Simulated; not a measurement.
# I(V) of Au(100) / 1 layer LiF / Au(100), part 2 of 2

How does Au(100) / 1 layer LiF / Au(100) conduct as the bias rises, and where does the voltage fall?

unnamed code; plane-wave DFT, PBE+D3(BJ), PAW files; relaxation of a short slab with its lowest layers held; PAW set soft_1 (the session's first sound run).

So far. Step 2 (Relaxation of a short slab): The largest force component on a free atom ends at 0.014 eV/Å, under the tolerance of 0.03, after 5 steps.

### 3. The bias sweep

Bulk layers are now laid under and over the relaxed middle, so that the leads repeat exactly. The density is solved on a 7×7 mesh with one point along the slab's normal, since vacuum closes the cell; the transmission takes a finer 18×18 mesh, because tunnelling weighs small parts of the zone. The current is taken at 300 K, and the energy step of 0.036 eV resolves that Fermi function; the density is filled with the wider smearing of 0.1 eV, which the coarser mesh needs. The outer part of each lead acts as a reservoir.

This step: plane-wave DFT, PBE, PAW files; density and current solved under bias between two reservoirs (Landauer), middle relaxed in a short slab, bulk layers laid on; PAW set soft_1.

System of this step: Au(100) / 1 layer LiF / Au(100). The cell holds 27 atoms: 25 Au, 1 F and 1 Li. Its edges and angles: a = 2.884 Å, b = 2.884 Å, c = 66.482 Å, α = 90.0°, β = 90.0°, γ = 90.0°. It derives from LiF and Au. Regions: left lead, 13 atoms (13 Au); barrier, 2 atoms (1 F and 1 Li); right lead, 12 atoms (12 Au). Vacuum lies along c.

File input.yaml:

```yaml
crystal:
  lattice:
    - [2.8837582304, 0.0, 0.0]
    - [0.0, 2.8837582304, 0.0]
    - [0.0, 0.0, 66.4820247573]
  atoms:
    - { symbol: Au, position: [0.0, 0.0, 0.1052916187] }
    - { symbol: Au, position: [0.5, 0.5, 0.1359634432] }
    - { symbol: Au, position: [0.0, 0.0, 0.1666352678] }
    - { symbol: Au, position: [0.5, 0.5, 0.1973070924] }
    - { symbol: Au, position: [0.0, 0.0, 0.2279789169] }
    - { symbol: Au, position: [0.5, 0.5, 0.2586507415] }
    - { symbol: Au, position: [0.0, 0.0, 0.2893225661] }
    - { symbol: Au, position: [0.5, 0.5, 0.3199943906] }
    - { symbol: Au, position: [0.0, 0.0, 0.3506662152] }
    - { symbol: Au, position: [0.5, 0.5, 0.3813380398] }
    - { symbol: Au, position: [0.0, 0.0, 0.4120098643] }
    - { symbol: Au, position: [0.5, 0.5, 0.4433188458] }
    - { symbol: Au, position: [0.0, 0.0, 0.4743679913] }
    - { symbol: F, position: [0.0, 0.0, 0.5156703109] }
    - { symbol: Li, position: [0.5, 0.5, 0.5156861701] }
    - { symbol: Au, position: [0.0, 0.0, 0.5569639438] }
    - { symbol: Au, position: [0.5, 0.5, 0.5879901357] }
    - { symbol: Au, position: [0.0, 0.0, 0.6186619602] }
    - { symbol: Au, position: [0.5, 0.5, 0.6493337848] }
    - { symbol: Au, position: [0.0, 0.0, 0.6800056094] }
    - { symbol: Au, position: [0.5, 0.5, 0.7106774339] }
    - { symbol: Au, position: [0.0, 0.0, 0.7413492585] }
    - { symbol: Au, position: [0.5, 0.5, 0.7720210831] }
    - { symbol: Au, position: [0.0, 0.0, 0.8026929076] }
    - { symbol: Au, position: [0.5, 0.5, 0.8333647322] }
    - { symbol: Au, position: [0.0, 0.0, 0.8640365568] }
    - { symbol: Au, position: [0.5, 0.5, 0.8947083813] }
kpoints:
  mp_grid: { grid: [7, 7, 1] }
hamiltonian:
  xc: pbe
  pseudopotentials: { kind: paw, paw: { folder: soft_1 } }
scf:
  occupations: { method: fermi_dirac, width: 0.1 }
  max_iter: 80
output:
  current_voltage:
    leads: [[4, 6], [21, 23]]
    bias: [0.25, 0.5, 1.0]
    kmesh: [18, 18]
    de: 0.036
    electrode_ends: [12, 15]
  write_potential: true
  write_density: true
  volumetric_format: npy
  elf: true
```

The run is started by

```sh
dft run input.yaml --threads 4 --pin off --max-ram 15360MiB --backend cpu --events-out ev --progress --plain --runs-dir out
```

Numbers of over 12 decimals in the logs are rounded to 6 here.

Output:

```text
[...]
Crystal: 27 atoms, lattice volume = 552.869 Å³
Basis set: ecut = 420 eV, 10747 PW (Γ)
Bands: 291, of which v1, the nominal top of the filled ones, is band 243 counted from 1 (242 counted from 0)
Symmetry: 8 space group operations
[...]
k-points: 10 of 49
[...]
SCF iter   1: F=—  HF=-329802.928034 eV  |F-HF|=—  |Δ(HF+E_count)|=         —  Δρ=6.62e-2  dr2=6.41e1  ethr=3.10e-3  ⟨swp⟩=5.7  Hψ=10157  notcnv=0  defer=140
[...]
SCF iter  10: F=-329794.235337 eV  HF=-329794.235337 eV  |F-HF|=1.04e-8  |Δ(HF+E_count)|=   2.79e-7  Δρ=2.66e-6  dr2=4.42e-8  ethr=2.06e-11  ⟨swp⟩=15.7  Hψ=13911  notcnv=0
SCF 1 converged in 10 iterations: F = -329794.235337 eV  dr2 = 4.42e-8
[...]
bias +0 V, iteration  1: dr2 1.27e-1 eV, mean Fermi level 14.9357 eV
bias +0 V, iteration  2: dr2 8.07e-3 eV, mean Fermi level 14.9325 eV
bias +0 V, iteration  3: dr2 5.19e-4 eV, mean Fermi level 14.9351 eV
bias +0 V, iteration  4: dr2 5.87e-5 eV, mean Fermi level 14.9357 eV
bias +0 V, iteration  5: dr2 6.52e-6 eV, mean Fermi level 14.9358 eV
bias +0 V, iteration  6: dr2 1.31e-7 eV, mean Fermi level 14.9358 eV
bias +0 V, iteration  7: dr2 1.89e-8 eV, mean Fermi level 14.9358 eV
bias +0.25 V, iteration  1: dr2 1.05e1 eV, mean Fermi level 14.9393 eV
bias +0.25 V, iteration  2: dr2 1.76e0 eV, mean Fermi level 14.9344 eV
bias +0.25 V, iteration  3: dr2 4.24e-3 eV, mean Fermi level 14.9330 eV
bias +0.25 V, iteration  4: dr2 2.02e-4 eV, mean Fermi level 14.9328 eV
bias +0.25 V, iteration  5: dr2 1.87e-5 eV, mean Fermi level 14.9327 eV
bias +0.25 V, iteration  6: dr2 1.56e-6 eV, mean Fermi level 14.9328 eV
bias +0.25 V, iteration  7: dr2 1.60e-7 eV, mean Fermi level 14.9328 eV
bias +0.25 V, iteration  8: dr2 1.28e-8 eV, mean Fermi level 14.9328 eV
bias +0.5 V, iteration  1: dr2 1.99e-5 eV, mean Fermi level 14.9302 eV
bias +0.5 V, iteration  2: dr2 2.23e-6 eV, mean Fermi level 14.9300 eV
bias +0.5 V, iteration  3: dr2 4.35e-7 eV, mean Fermi level 14.9300 eV
bias +0.5 V, iteration  4: dr2 4.67e-9 eV, mean Fermi level 14.9300 eV
bias +1 V, iteration  1: dr2 1.62e-3 eV, mean Fermi level 14.9242 eV
bias +1 V, iteration  2: dr2 2.83e-4 eV, mean Fermi level 14.9238 eV
bias +1 V, iteration  3: dr2 1.03e-5 eV, mean Fermi level 14.9236 eV
bias +1 V, iteration  4: dr2 2.71e-7 eV, mean Fermi level 14.9236 eV
bias +1 V, iteration  5: dr2 3.03e-8 eV, mean Fermi level 14.9235 eV
transmission: 210 of 2090 steps passed
transmission: 418 of 2090 steps passed
[...]
transmission: 2200 of 2200 steps passed
WARN: The output density's exchange-correlation potential varies sharply where the density is thin. Do not read a vacuum level from v_tot or v_xc, or from such a field of the output density. On a cell that repeats whose density bears no net charge and no dipole along the vacuum's axis use v_es (v_loc + v_h of the components); under efield.dipole_correction with no amplitude use v_es + v_field, which holds any externa [...]
SCF converged after 10 iterations
Free energy (F): -329794.235337 eV
[...]
Internal energy: -329794.034966 eV  (E = F + TS)
E sigma→0 (E₀):  -329794.135152 eV
Entropy (-TS):   -0.200371 eV (-7.421 meV/atom)
Fermi energy:    14.918996 eV
[...]
--- Band table (eV; the first three rows and the last of 10) ---
  k-point 0: bands = [... 239 lower, 13.1750, 13.1809, 13.2056, 13.2056, 13.2252, 13.2252, 13.2905, 13.2905, ... 44 higher]
  k-point 1: bands = [... 239 lower, 13.1183, 13.1290, 13.2181, 13.2267, 13.2308, 13.2676, 13.2737, 13.4975, ... 44 higher]
  k-point 2: bands = [... 239 lower, 13.1130, 13.1317, 13.1644, 13.1703, 13.4982, 13.8711, 14.3910, 14.7649, ... 44 higher]
  k-point 9: bands = [... 239 lower, 17.0533, 17.3654, 17.5440, 17.5878, 17.6176, 17.9205, 18.1443, 18.2251, ... 44 higher]
--- Current–voltage curve ---
  leads      : [4, 6] from 7.00 to 27.39 and [21, 23] from 39.09 to 59.48 Å, reservoirs outside 19.98 and 46.51
  electrodes : end at 31.54 and 37.03 Å
  density    : 315 bands, filled at a thermal energy of 1.000e-1 eV; current at 300 K
  bias (V)   current (A)   every other point   every other energy   edges, levels   drop (V)   electrons moved   misfit (meV)   iterations
        +0      0.0000e0            0.0000e0             0.0000e0        0.0000e0     +0.000            0.00e0           87.6   7
     +0.25     1.5278e-6           1.5212e-6            1.5277e-6      1.5687e-13     +0.235           3.46e-3           87.7   8
      +0.5     3.0609e-6           3.0519e-6            3.0609e-6      1.6286e-11     +0.469           6.93e-3           87.7   4
        +1     6.2317e-6           6.2551e-6            6.2304e-6      5.4858e-11     +0.936           1.37e-2           88.8   5
  At 0 V the conductance is 6.1281e-6 S, 7.3690e13 S/m².
```

Run time: 11 min. Hardware: 4 threads of Arm Neoverse V2, shared host; peak memory 4.4 GiB; 38 min of CPU time.

The column dr2 measures how far the density is from self-consistency, as an energy; F and HF (Harris–Foulkes) agree once it is small.

This run has no spin polarisation although its electron count is odd.

Numbers from this step:

| Item | Value |
| --- | --- |
| free energy | -329794.2353 eV |
| energy at zero smearing | -329794.1352 eV |
| Fermi energy | 14.92 eV |
| conductance at 0 V | 7.37e13 S/m² |
| conductance at 0 V per cell | 0.07909 G₀ |
| current at 0.25 V | 1.53e-6 A |
| voltage drop at 0.25 V | 0.2346 V |
| current at 0.5 V | 3.06e-6 A |
| voltage drop at 0.5 V | 0.4695 V |
| current at 1 V | 6.23e-6 A |
| voltage drop at 1 V | 0.9360 V |
| cell area | 8.316 Å² |
| I/V at the lowest positive bias, per cell | 0.07887 G₀ |

Cell area 8.316 Å². Table of current through one cell, I by bias:

| bias (V) | current through one cell, I (μA) |
| --- | --- |
| 0.000 | 0 |
| 0.250 | 1.53 |
| 0.500 | 3.06 |
| 1.000 | 6.23 |

Curves for up to five of the biases; the window between the two Fermi levels is ±V/2. Table of transmission per spin, zone mean by energy, zero at the mean Fermi level; read off at these points:

| energy (eV) | 0 V | 0.25 V | 0.5 V | 1 V |
| --- | --- | --- | --- | --- |
| -0.792 | - | - | - | 0.0971 |
| -0.720 | - | - | - | 0.0956 |
| -0.648 | - | - | - | 0.0931 |
| -0.612 | - | - | - | 0.0911 |
| -0.540 | - | - | 0.0895 | 0.0892 |
| -0.468 | - | - | 0.0872 | 0.0918 |
| -0.396 | - | 0.0850 | 0.0854 | 0.0893 |
| -0.360 | - | 0.0847 | 0.0845 | 0.0851 |
| -0.288 | 0.0826 | 0.0829 | 0.0831 | 0.0842 |
| -0.216 | 0.0816 | 0.0817 | 0.0816 | 0.0823 |
| -0.144 | 0.0806 | 0.0805 | 0.0801 | 0.0809 |
| -0.108 | 0.0802 | 0.0801 | 0.0797 | 0.0804 |
| -0.036 | 0.0794 | 0.0795 | 0.0791 | 0.0794 |
| 0.000 | 0.0791 | 0.0779 | 0.0787 | 0.0780 |
| 0.036 | 0.0788 | 0.0785 | 0.0784 | 0.0784 |
| 0.108 | 0.0769 | 0.0780 | 0.0778 | 0.0752 |
| 0.144 | 0.0776 | 0.0778 | 0.0776 | 0.0753 |
| 0.180 | 0.0777 | 0.0776 | 0.0774 | 0.0770 |
| 0.216 | 0.0776 | 0.0769 | 0.0772 | 0.0768 |
| 0.288 | 0.0771 | 0.0769 | 0.0770 | 0.0764 |
| 0.360 | - | 0.0768 | 0.0756 | 0.0761 |
| 0.396 | - | 0.0768 | 0.0765 | 0.0760 |
| 0.468 | - | - | 0.0765 | 0.0756 |
| 0.540 | - | - | 0.0765 | 0.0753 |
| 0.612 | - | - | - | 0.0748 |
| 0.648 | - | - | - | 0.0749 |
| 0.720 | - | - | - | 0.0747 |
| 0.792 | - | - | - | 0.0737 |

Open channels of the leads at 0 V, zone mean against energy, zero at the Fermi level:

| energy (eV) | channels left | channels right |
| --- | --- | --- |
| -0.288 | 0.892 | 0.880 |
| -0.252 | 0.892 | 0.892 |
| -0.216 | 0.904 | 0.904 |
| -0.180 | 0.904 | 0.904 |
| -0.144 | 0.917 | 0.917 |
| -0.108 | 0.929 | 0.929 |
| -0.072 | 0.929 | 0.929 |
| -0.036 | 0.929 | 0.929 |
| 0.000 | 0.941 | 0.941 |
| 0.036 | 0.966 | 0.966 |
| 0.072 | 0.966 | 0.966 |
| 0.108 | 0.966 | 0.941 |
| 0.144 | 0.966 | 0.966 |
| 0.180 | 0.978 | 0.978 |
| 0.216 | 0.991 | 0.991 |
| 0.252 | 0.978 | 0.966 |
| 0.288 | 0.966 | 0.966 |

Table of Hartree potential energy less that at 0 V, planar mean by z:

| z (Å) | 0.25 V (eV) | 0.5 V (eV) | 1 V (eV) |
| --- | --- | --- | --- |
| 0.0 | -0.00639 | -0.0122 | -0.0215 |
| 2.5 | 0.0506 | 0.102 | 0.205 |
| 5.0 | 0.106 | 0.212 | 0.425 |
| 7.5 | 0.120 | 0.239 | 0.479 |
| 10.0 | 0.119 | 0.238 | 0.477 |
| 12.5 | 0.117 | 0.235 | 0.470 |
| 15.0 | 0.116 | 0.232 | 0.464 |
| 17.5 | 0.115 | 0.230 | 0.457 |
| 20.0 | 0.114 | 0.228 | 0.453 |
| 22.5 | 0.115 | 0.230 | 0.456 |
| 25.0 | 0.114 | 0.228 | 0.453 |
| 27.5 | 0.115 | 0.229 | 0.455 |
| 30.0 | 0.110 | 0.220 | 0.436 |
| 32.5 | 0.101 | 0.202 | 0.404 |
| 35.0 | -0.0373 | -0.0747 | -0.145 |
| 37.5 | -0.115 | -0.231 | -0.459 |
| 40.0 | -0.119 | -0.238 | -0.474 |
| 42.5 | -0.120 | -0.239 | -0.478 |
| 45.0 | -0.120 | -0.241 | -0.481 |
| 47.5 | -0.120 | -0.241 | -0.482 |
| 50.0 | -0.121 | -0.243 | -0.486 |
| 52.5 | -0.124 | -0.249 | -0.497 |
| 55.0 | -0.126 | -0.253 | -0.507 |
| 57.5 | -0.126 | -0.253 | -0.506 |
| 60.0 | -0.128 | -0.255 | -0.509 |
| 62.5 | -0.0960 | -0.191 | -0.379 |
| 65.0 | -0.0400 | -0.0795 | -0.156 |

Electrostatic potential energy in the ca plane at fractional y = 0.000, with atoms of Au and F within 0.2 Å of it. With pseudopotentials it is smooth inside the atoms' cores, unlike the true potential.

Ten even steps from '0' (-34 eV) to '9' (19 eV), each cell a mean:
```
99998300038999996100169983028996100159999972
99999621268999998412489998689998421479999985
99999876789999999867899999999999876899999998
99999999999999999999999999999999999999999999
99999988899999999988999999999999988999999999
99999753579999998644689999899998644689999997
99998410148999996200279995259997200269999984
99998200027999995000159972017996100059999972
```
Columns run along c (16.0 Å, from fractional 0.37 to 0.62 of the cell; values clipped at the 3rd and 97th percentile), rows up along a (2.9 Å). Atoms in or near the plane, at fractional coordinates: Au at (0.41, 0.00), Au at (0.47, 0.00), F at (0.52, 0.00), Au at (0.56, 0.00).

Valence density in the ca plane at fractional y = 0.000, with atoms of Au and F within 0.2 Å of it. It is the smooth field of the valence electrons, not physical close to the nuclei.

Ten even steps from '0' (0 e/Å³) to '9' (14 e/Å³), each cell a mean:
```
01586200000003774000026300002674100000015852
00232000000001231000001000001231000000002320
00000000000000000000000000000000000000000000
00000000000000000000000000000000000000000000
00000000000000000000000000000000000000000000
00111000000000110000000000000110000000001110
01354100000002552000013200002453000000014541
01697300000004895100038510003895100000026972
```
Columns run along c (16.0 Å, from fractional 0.40 to 0.64 of the cell), rows up along a (2.9 Å). Atoms in or near the plane, at fractional coordinates: Au at (0.41, 0.00), Au at (0.47, 0.00), F at (0.52, 0.00), Au at (0.56, 0.00), Au at (0.62, 0.00).

ELF in the ca plane at fractional y = 0.000, with atoms of Au and F within 0.2 Å of it. It is the smooth field of the valence electrons, not physical close to the nuclei.

Ten even steps from '0' (0.04) to '9' (0.79), each cell a mean:
```
11113578753111124688641179898114688642111135
11112456542111123555531059995113555532111124
22222234322122112333321014541012343321122222
22222222222222211222220000000002222221222222
22222223222222212223221001220012232221222222
11112345432111122455431037873013455422111123
11112467653111124576541179997114567542111135
11113579853110125699641289698214699653101136
```
Columns run along c (16.0 Å, from fractional 0.37 to 0.62 of the cell), rows up along a (2.9 Å). Atoms in or near the plane, at fractional coordinates: Au at (0.41, 0.00), Au at (0.47, 0.00), F at (0.52, 0.00), Au at (0.56, 0.00).

The biased cycles converged, and the potential of a lead differs from one period to the next by at most 89 meV, more than the few hundredths of an eV wanted.

By hand: at 1 V the transmission averages 0.0803 per spin between −V/2 and V/2, so I ≈ G0 T V = 7.748×10⁻⁵ S × 0.0803 × 1 V = 6.2e-6 A, against 6.2e-6 A from the program's sum.

### 4. Slope of the curve

This step: plane-wave DFT, PBE, PAW files; density and current solved under bias between two reservoirs (Landauer), differences of the sweep; PAW set soft_1.

dI/dV by differences against bias:

| bias (V) | dI/dV by differences (G0 a cell) |
| --- | --- |
| 0.125 | 0.0789 |
| 0.375 | 0.0791 |
| 0.750 | 0.0818 |

### 5. Outcome

| Item | Value |
| --- | --- |
| conductance at 0 V | 7.4e13 S/m² |
| current density at 0.25 V | 1.84e13 A/m² |
| current density at 0.5 V | 3.68e13 A/m² |
| current density at 1 V | 7.49e13 A/m² |
| voltage drop at 1 V | 0.936 V |

**Reading.** The junction passes 7.5e13 A/m² at 1 V and has a conductance of 7.4e13 S/m² at 0 V. With 0.079 G0 per surface cell the junction lies between tunnelling and contact. 93.6 % of the bias falls between the cuts in the two leads at 1 V, the rest at the reservoirs. I/V changes by a factor of 1.0 from 0.25 to 1 V: the curve is close to ohmic. The leads' potential fails to repeat by up to 89 meV, more than the few hundredths of an eV wanted. On every other k-point the current differs by up to 0.43 % (at 0.25 V), a sign, though no proof, that the mesh serves. A semilocal functional makes the barrier's gap too small, which is expected to leave the current too high. Spin-orbit coupling is left out, which matters for Au. The LiF is strained by 1.3 % in plane.

[Logs are printed without paths, hosts, clocks, repeated set-up lines and the standing remarks that a program may print on its own settings, such as how far it seeks lower states.]

[Hosts, paths, dates, database ids (printed as entryN), source tags and the programs' standing remarks are cut or masked in the printed files.]
